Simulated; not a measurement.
Records of electronic-structure calculations.

**1T-SiSe2 monolayer in a perpendicular field**

The cell holds 3 atoms: 2 Se and 1 Si. Cell: a = 3.474 Å, b = 3.474 Å, c = 20.875 Å, α = 90.0°, β = 90.0°, γ = 120.0°. Vacuum lies along c.

```xyz
3
Lattice="3.4736 0.0000 0.0000 -1.7368 3.0083 0.0000 0.0000 0.0000 20.8749" Properties=species:S:1:pos:R:3
Se    1.7368    1.0028    9.0000
Si    0.0000    0.0000   10.4375
Se    0.0000    2.0055   11.8749
```

```yaml
method: plane-wave DFT, PBE-D3(BJ), built-in PAW (and 2 further levels or steps)
program: unnamed code
settings_of_one_run: cutoff 420 eV, 18×18×1 k-mesh, smearing width 0.05 eV, 1 layers, stack 1T-SiSe2 monolayer, PAW set soft 2
cost: 11 runs, 4.9 min in all on 2 threads of Arm Neoverse V1, shared host (the runs of this entry)
notes: The program’s warnings: xc potential rough in thin density. Semilocal functionals give gaps that are too small, and excitons are not included. The field series itself is without spin-orbit coupling.
gap_without_field: 0.446 eV
ionisation_energy_upper_face: 5.55 eV
electron_affinity_upper_face: 5.11 eV
equivalent_conductor_thickness_atoms_held: 5.10 Å
```

The induced dipole equals that of a perfect conductor 5.10 Å thick, while the outer atoms lie 2.87 Å apart; an out-of-plane ε follows only once a thickness t is chosen, by 1 − 1/ε = 5.10 Å / t. The gap stays within 0.01 eV of 0.45 eV over the fields run, up to 0.35 V/Å in size.

[Logs are printed without paths, hosts, clocks, repeated set-up lines and the standing remarks that a program may print on its own settings, such as how far it seeks lower states.]

[Hosts, paths, dates, database ids (printed as entryN), source tags and the programs' standing remarks are cut or masked in the printed files.]

[Maps of the electrostatic potential energy from the program leave out the sawtooth potential of an applied field or a dipole correction, so their vacuum need not be flat; planar profiles and work functions include it.]
